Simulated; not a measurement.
# Rock-salt ZrC, displaced supercell (64 atoms): support functions against a reference, part 2 of 2

Wanted: errors and times of a linear-scaling basis for rock-salt ZrC, displaced supercell (64 atoms). A setting counts as converged where the r.m.s. difference of forces stays under 1 % of the r.m.s. force.

Kohn-Sham DFT, PBE, PAW (set soft_2), plane waves.

So far. Step 5 (Support functions medium, spacing 0.375 Å (grid laid …): Forces differ from the reference by 26 meV/Å r.m.s., 8.7 % of their size, far over a tolerance of 1 %; the energy by -20 meV/atom. The setting is coarser than the default on purpose.

### 6. All settings compared

Differences are against the plane-wave reference (Kohn-Sham DFT, PBE, PAW (set soft_2), plane waves), whose r.m.s. force component is 0.305 eV/Å. Energies are set beside the reference only for runs with its functional, potentials and electron count. Times are for 4 threads of Arm Neoverse V1, shared host. The reference's time includes the DOS, the stress and grids, which some other runs skip.

| run | Δ force, r.m.s. (meV/Å) | share of r.m.s. force (%) | Δ energy (meV/atom) | cycles | time | host memory (GiB) |
| --- | --- | --- | --- | --- | --- | --- |
| reference | - | - | - | 7 | 2.2 min | 5.8 |
| support functions low | 0.53 | 0.174 | -1.51 | 9 | 2.9 min | 3.0 |
| support functions medium, spacing 0.45 Å (grid laid 0.392 Å) | 229 | 75.1 | 111 | 11 | 1.7 min | 1.7 |
| support functions medium, spacing 0.375 Å (grid laid 0.313 Å) | 26.4 | 8.66 | -20.3 | 9 | 1.7 min | 1.9 |

### 7. What the reference run shows

The comparisons rest on this run, so its electronic structure is set out here.

Length of the force by element:

| element | coordination | atoms | mean length of the force (eV/Å) | spread | least | most |
| --- | --- | --- | --- | --- | --- | --- |
| C | all | 32 | 0.408 | 0.177 | 0.0709 | 0.885 |
| Zr | all | 32 | 0.558 | 0.217 | 0.113 | 1.17 |

Löwdin charges by element (they lack the spilled electrons, 0.021 e an atom on average):

| element | coordination | atoms | mean charge (e) | spread | least | most |
| --- | --- | --- | --- | --- | --- | --- |
| C | all | 32 | -0.724 | 0.0032 | -0.730 | -0.719 |
| Zr | all | 32 | 0.767 | 0.0042 | 0.756 | 0.774 |

Density of states as counts of states in windows of 1 eV (from the Fermi level), total and the larger projections:

| from (eV) | to (eV) | total | Zr d | C p | C s | Zr s |
| --- | --- | --- | --- | --- | --- | --- |
| -14 | -12 | 0.0 | 0.0 | 0.0 | 0.0 | 0.0 |
| -12 | -11 | 0.3 | 0.0 | 0.0 | 0.1 | 0.2 |
| -11 | -10 | 7.6 | 0.6 | 0.1 | 3.6 | 3.1 |
| -10 | -9 | 41.8 | 10.6 | 0.4 | 24.9 | 4.4 |
| -9 | -8 | 14.3 | 2.3 | 0.1 | 10.6 | 0.6 |
| -8 | -6 | 0.0 | 0.0 | 0.0 | 0.0 | 0.0 |
| -6 | -5 | 1.0 | 0.4 | 0.4 | 0.0 | 0.2 |
| -5 | -4 | 15.6 | 5.9 | 7.4 | 0.3 | 1.9 |
| -4 | -3 | 31.8 | 10.5 | 17.0 | 0.6 | 3.0 |
| -3 | -2 | 79.6 | 32.3 | 43.0 | 1.0 | 0.7 |
| -2 | -1 | 53.1 | 23.2 | 28.1 | 0.6 | 0.3 |
| -1 | 0 | 11.0 | 4.3 | 6.4 | 0.0 | 0.0 |
| 0 | 1 | 5.0 | 2.1 | 2.8 | 0.0 | 0.0 |
| 1 | 2 | 30.7 | 19.6 | 9.6 | 0.4 | 0.3 |
| 2 | 3 | 17.9 | 13.2 | 3.8 | 0.2 | 0.2 |

Between -26 and -14 eV lie 86 more states.

The stored curve holds about 342 of the 512 electrons; the rest, give or take the few that broadening carries across the Fermi level, lie in deeper levels below its range.

The levels nearest the highest filled one (over half full), pooled over k-points and spins:

| level less the highest filled one (eV) | occupation |
| --- | --- |
| -0.02 | 1.87 |
| -0.0178 | 1.83 |
| -0.0067 | 1.55 |
| -0.0062 | 1.53 |
| -0.0039 | 1.45 |
| 0 | 1.29 |
| 0.0137 | 0.687 |
| 0.0196 | 0.461 |
| 0.0197 | 0.461 |
| 0.0234 | 0.343 |
| 0.0256 | 0.283 |
| 0.0273 | 0.243 |

Valence density in the ac plane at fractional y = 0.000, with atoms of Zr and C within 0.2 Å of it. It is the smooth field of the valence electrons, not physical close to the nuclei.

Ten even steps from '0' (0.2 e/Å³) to '9' (3.9 e/Å³), each cell a mean:
```
98201233101599830123310159
53000121000145300011100014
10000000000001000000000000
10000122000011000012200001
32001588410123200169830012
43102899721234310398961023
32102799610233210289951013
21000255200011100035410001
00000011000000000001000000
21000011000022100001100002
85100233100378610023210037
89301343211698930134320169
98200233201599830123310159
53000111000146310011100014
10000000000011000000000000
10000122000011000012200001
32101687300123200168730012
43103989610234310398961023
32102899510133210389951013
11000354100012100035410001
00000010000000000001000000
21000010000022100001100002
95100232100379610023210038
89301343201698930134320169
```
Columns run along a (9.4 Å), rows up along c (9.4 Å). Atoms in or near the plane, at fractional coordinates: Zr at (0.00, 0.00), C at (0.25, 0.00), Zr at (0.25, 0.25), C at (0.00, 0.25), Zr at (0.00, 0.50), C at (0.25, 0.50), Zr at (0.25, 0.75), C at (0.00, 0.75), Zr at (0.50, 0.00), C at (0.75, 0.00), Zr at (0.75, 0.25), C at (0.50, 0.25), Zr at (0.50, 0.50), C at (0.75, 0.50) and more.

Electrostatic potential energy in the ac plane at fractional y = 0.000, with atoms of Zr and C within 0.2 Å of it. With pseudopotentials it is smooth inside the atoms' cores, unlike the true potential.

Values in eV, 13 rows by 16 columns, each cell a mean:
```
-42  -6  12 -10 -18  11   4 -33 -43  -8  12  -7 -17  11   4 -34
  7  13  14   9   6  12  14   9   7  13  14   8   6  13  14   8
-21  11   5 -32 -45 -10  11 -11 -20  10   3 -35 -44  -7  12 -10
-35   8   3 -40 -54 -16  10 -21 -33   8   0 -44 -53 -12  11 -21
  9  14  13   3  -1   9  15  11  10  14  12   2  -1  10  15  11
-29   0  14   2  -9  11   8 -20 -29  -2  13   1  -7  12   7 -22
-60 -15  11 -23 -46   3   0 -48 -60 -18  10 -26 -45   5  -1 -51
-14   5  15  10   6  14  10  -8 -15   4  14   9   6  14  10  -9
  4  14  10 -10 -15   5  14   8   4  14   9 -10 -14   6  15   8
-48   5  -2 -51 -59 -15  10 -27 -46   4  -3 -51 -59 -14  11 -27
 -4  13   7 -21 -27   0  14   3  -4  12   6 -22 -28   0  14   4
 -2  10  15  11   9  14  13   2  -2   9  14  10   8  14  12   1
-54 -12  11 -23 -34   8   1 -44 -54 -14  10 -23 -38   7   0 -46
```
Columns run along a (9.4 Å; values clipped at the 3rd and 97th percentile), rows up along c (9.4 Å). Atoms in or near the plane, at fractional coordinates: Zr at (0.00, 0.00), C at (0.25, 0.00), Zr at (0.25, 0.25), C at (0.00, 0.25), Zr at (0.00, 0.50), C at (0.25, 0.50), Zr at (0.25, 0.75), C at (0.00, 0.75), Zr at (0.50, 0.00), C at (0.75, 0.00), Zr at (0.75, 0.25), C at (0.50, 0.25), Zr at (0.50, 0.50), C at (0.75, 0.50) and more.

Mean Löwdin charges: C -0.72, Zr +0.77 e. Within 0.4 eV of the Fermi level the largest share is C p (75 % of the projected weight).

### 8. Distances and neighbours

Bonds and neighbours are counted at the geometry of the runs.

Density 6.61 g/cm³, 12.96 Å³ an atom.

Pair distribution functions g(r), in bins of 0.2 Å:

| r (Å) | total | C-C | C-Zr | Zr-Zr |
| --- | --- | --- | --- | --- |
| 2.20 | 0.28 | 0.00 | 0.56 | 0.00 |
| 2.40 | 5.32 | 0.00 | 10.65 | 0.00 |
| 2.60 | 0.00 | 0.00 | 0.00 | 0.00 |
| 2.80 | 0.00 | 0.00 | 0.00 | 0.00 |
| 3.00 | 0.00 | 0.00 | 0.00 | 0.00 |
| 3.20 | 1.32 | 2.59 | 0.00 | 2.71 |
| 3.40 | 4.29 | 8.61 | 0.00 | 8.50 |
| 3.60 | 0.00 | 0.00 | 0.00 | 0.00 |
| 3.80 | 0.00 | 0.00 | 0.00 | 0.00 |
| 4.00 | 2.12 | 0.00 | 4.24 | 0.00 |
| 4.20 | 0.37 | 0.00 | 0.74 | 0.00 |
| 4.40 | 0.00 | 0.00 | 0.00 | 0.00 |
| 4.60 | 0.78 | 1.53 | 0.00 | 1.56 |
| 4.80 | 0.62 | 1.27 | 0.00 | 1.24 |
| 5.00 | 0.00 | 0.00 | 0.00 | 0.00 |
| 5.20 | 4.26 | 0.00 | 8.53 | 0.00 |
| 5.40 | 0.22 | 0.00 | 0.44 | 0.00 |
| 5.60 | 0.12 | 0.24 | 0.00 | 0.22 |
| 5.80 | 3.63 | 7.24 | 0.00 | 7.26 |
| 6.00 | 0.00 | 0.00 | 0.00 | 0.00 |
| 6.20 | 0.00 | 0.00 | 0.00 | 0.00 |
| 6.40 | 0.00 | 0.00 | 0.00 | 0.00 |
| 6.60 | 1.36 | 2.75 | 0.00 | 2.70 |
| 6.80 | 0.04 | 0.06 | 0.00 | 0.10 |
| 7.00 | 3.03 | 0.00 | 6.04 | 0.00 |
| 7.20 | 0.09 | 0.00 | 0.18 | 0.00 |
| 7.40 | 2.23 | 4.45 | 0.00 | 4.47 |
| 7.60 | 0.01 | 0.03 | 0.00 | 0.01 |

Bonds by pair of elements; cutoffs follow the first minimum of g(r), held within bounds set by covalent radii, and pairs that aren't listed don't count as bonded:

| pair A-B | cutoff (Å) | bonds | mean length (Å) | spread (Å) | shortest (Å) | B about A | A about B |
| --- | --- | --- | --- | --- | --- | --- | --- |
| C-Zr | 2.94 | 192 | 2.35 | 0.029 | 2.26 | 6 | 6 |

How many atoms have how many bonded neighbours:

| element | mean | 6 |
| --- | --- | --- |
| C | 6 | 32 |
| Zr | 6 | 32 |

First main peaks of g(r), for some of the pairs, lie near 3.32 Å (C-C), 2.35 Å (C-Zr) and 3.32 Å (Zr-Zr). Counting bonds as in the table, all C atoms have 6 and all Zr atoms have 6 bonded neighbours.

A closer look about Zr13, which bears the longest force: 13 atoms, nearest first, numbered in the order of the input, with positions taken from that point.

| atom | x | y | z | distance (Å) | bonds | Löwdin charge (e) | Fx | Fy | Fz (eV/Å) |
| --- | --- | --- | --- | --- | --- | --- | --- | --- | --- |
| Zr13 | 0.00 | 0.00 | 0.00 | 0.00 | 6 | 0.77 | -0.63 | -0.96 | -0.20 |
| C46 | 2.28 | -0.06 | 0.00 | 2.28 | 6 | -0.72 | 0.39 | -0.04 | 0.04 |
| C12 | -0.08 | 2.29 | -0.03 | 2.29 | 6 | -0.72 | 0.48 | 0.16 | 0.14 |
| C10 | 0.00 | -0.07 | -2.33 | 2.33 | 6 | -0.72 | -0.46 | 0.37 | -0.34 |
| C2 | -0.06 | -0.03 | 2.34 | 2.34 | 6 | -0.72 | 0.25 | -0.24 | 0.07 |
| C14 | -2.40 | -0.04 | -0.01 | 2.40 | 6 | -0.72 | 0.02 | -0.18 | 0.07 |
| C28 | -0.05 | -2.41 | 0.00 | 2.41 | 6 | -0.72 | 0.08 | 0.15 | -0.01 |
| Zr43 | 2.32 | 2.30 | -0.01 | 3.26 | 6 | 0.77 | 0.04 | 0.02 | -0.12 |
| Zr7 | -0.05 | 2.30 | 2.32 | 3.26 | 6 | 0.76 | 0.24 | -0.02 | 0.44 |
| Zr33 | 2.32 | -0.05 | 2.34 | 3.29 | 6 | 0.77 | -0.23 | -0.19 | -0.03 |
| Zr11 | -2.39 | 2.27 | 0.01 | 3.30 | 6 | 0.76 | 0.04 | 0.23 | -0.33 |
| Zr15 | -0.04 | 2.30 | -2.37 | 3.30 | 6 | 0.77 | 0.00 | -0.18 | 0.22 |
| Zr41 | 2.32 | -0.06 | -2.37 | 3.32 | 6 | 0.76 | -0.26 | 0.26 | 0.36 |

The column of bonds counts only the pairs C-Zr within 2.94 Å; other neighbours, such as metal atoms beside each other in a compound, aren't counted, and periodic images can show an atom twice.

### 9. What came out

| Item | Value |
| --- | --- |
| free energy per atom | -2218.2507 eV/atom |
| density | 6.613 g/cm³ |
| pressure | 1.596 GPa |
| r.m.s. force component | 0.3045 eV/Å |
| wall time of the 4 DFT runs | 8.4 min |

In words: Against plane waves at 420 eV, the forces differ by 0.53 meV/Å (0.17 %) with support functions low. At 64 atoms the run with support functions low takes roughly 1.3 times the time of plane waves (whose run also made extra analyses, so the like-for-like ratio is larger), in 9 SCF cycles against 7. Differences between support functions and plane waves include what basis error the plane-wave run still has.

12 levels are partly filled, by over 2 % (on the run's k-points): no clear gap opens at this level. Counting bonds as in the table, all C atoms have 6 and all Zr atoms have 6 bonded neighbours.

Caveats: The geometry was built by rule, was displaced at random and isn't relaxed at this level: its force components are 0.30 eV/Å r.m.s. The pressure of 1.6 GPa belongs to a cell and atoms that aren't relaxed at this level.

[Logs are printed without paths, hosts, clocks, repeated set-up lines and the standing remarks that a program may print on its own settings, such as how far it seeks lower states.]

[Hosts, paths, dates, database ids (printed as entryN), source tags and the programs' standing remarks are cut or masked in the printed files.]
